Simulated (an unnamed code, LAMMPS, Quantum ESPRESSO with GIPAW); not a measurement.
# Reading the 11B spectrum of a model borosilicate glass

The model is a borosilicate glass of 37 atoms, Si7B4K2Li2O22, relaxed by DFT. Its 11B parameters were calculated by GIPAW (PBE, shifts against BF3·OEt2), field gradients by PAW.

Simulated spectrum: 11B fast MAS, 20 T (273.3 MHz), central transition to second order, lines broadened by 1.2 ppm; rigid lattice, with dipolar and J couplings and satellite transitions left out.

δ (ppm), intensity and a bar:
```
     22.3       0.00 
     21.4       0.00 
     20.5       0.00 
     19.7       0.00 
     18.8       0.01 
     17.9       0.01 
     17.1       0.07 ##
     16.2       0.25 ########
     15.3       0.35 ###########
     14.5       0.34 ##########
     13.6       0.28 ########
     12.8       0.26 ########
     12.0       0.38 ###########
     11.9       0.37 ###########
     11.0       0.29 #########
     10.2       0.29 #########
      9.3       0.23 #######
      8.4       0.07 ##
      7.6       0.04 #
      6.7       0.01 
      5.8       0.00 
      5.0       0.00 
      4.1       0.00 
      3.2       0.01 
      2.4       0.01 
      1.5       0.02 
      0.6       0.03 #
     -0.2       0.25 ########
     -1.1       0.95 #############################
     -1.2       0.97 #############################
     -2.0       0.95 ############################
     -2.2       1.00 ##############################
     -2.8       0.57 #################
     -3.7       0.06 ##
     -4.5       0.02 #
     -5.4       0.01 
     -6.3       0.01 
     -7.1       0.00 
     -7.9       0.00
```

Well-separated maxima, weaker and overlapping ones left out (ppm: height): 15.3: 0.35, 12.0: 0.38, -1.2: 0.97, -2.2: 1.00.

| line | δ_iso (ppm) | span on the shift scale (ppm) | \|C_Q\| (MHz) | η_Q |
| --- | --- | --- | --- | --- |
| 1 | 17.0 | 28.1 | 2.52 | 0.38 |
| 2 | 13.2 | 17.5 | 2.70 | 0.16 |
| 3 | -0.9 | 18.5 | 0.74 | 1.00 |
| 4 | -2.3 | 8.9 | 0.35 | 0.50 |

Q: Sort the B atoms by their surroundings.

In the model: B[3]: lines 1, 2; B[4]: lines 3, 4. The classes stand apart in shift or in quadrupolar coupling.

| atom | surroundings | further | mean bond (Å) | bridge angle (°) | δ_iso (ppm) |
| --- | --- | --- | --- | --- | --- |
| B11 | B[3] | next 1 B, 2 Si | 1.380 | 125 | 17.0 |
| B10 | B[3] | next 3 Si | 1.376 | 136 | 13.2 |
| B8 | B[4] | next 2 B, 2 Si | 1.493 | 131 | -0.9 |
| B9 | B[4] | next 1 B, 3 Si | 1.479 | 137 | -2.3 |

Higher coordination shields B: the mean shift drops by 17 ppm for each further neighbour. Planar BO3 has the far larger coupling (P_Q 2.6 against 0.6 MHz), which broadens its line and pulls it towards the narrow BO4 line, the more so the weaker the magnet. The shares of structural units belong to this one small cell, cooled at 100 K/ps, and are not those of a real glass; strain and the lack of motion tend to raise C_Q of tetrahedral and modifier sites. The response used a single k-point, (¼, ¼, ¼). In tests on three oxide cells of about 25 atoms that left errors of 1 to 3.5 ppm on Si and Al, under 1 ppm on B, Li and H and 5 to 12 ppm on O (r.m.s., against a shifted 2×2×2 mesh); other nuclei were not tested. Spans missed by up to 10 ppm on Si and Al and by tens of ppm on O, so none are given for anions. The reference line of 11B has a scatter of 0.19 ppm.

Measured cost of this study's runs, whether or not they are used above (PBE, K2Li2Si7B4O22, 37 atoms), on shared hosts:

| program | run | k-mesh | cutoff | hardware | wall time |
| --- | --- | --- | --- | --- | --- |
| unnamed code | SCF and fields at the nuclei | 2×2×2 | 420 eV | 4 threads of Arm Neoverse V1 | 22 s |

Each time is that of one step. Some steps read the files of earlier runs, which need not all be listed here.

[Logs are printed without paths, hosts, clocks, repeated set-up lines and the standing remarks that a program may print on its own settings, such as how far it seeks lower states.]

[Hosts, paths, dates, database ids (printed as entryN), source tags and the programs' standing remarks are cut or masked in the printed files.]

[Where a shifted k mesh is named, it is that of the shielding runs; field gradients and relaxations by the unnamed code can have run on the unshifted mesh.]

[This study's Quantum ESPRESSO runs used a patched development version (8.0dev).]
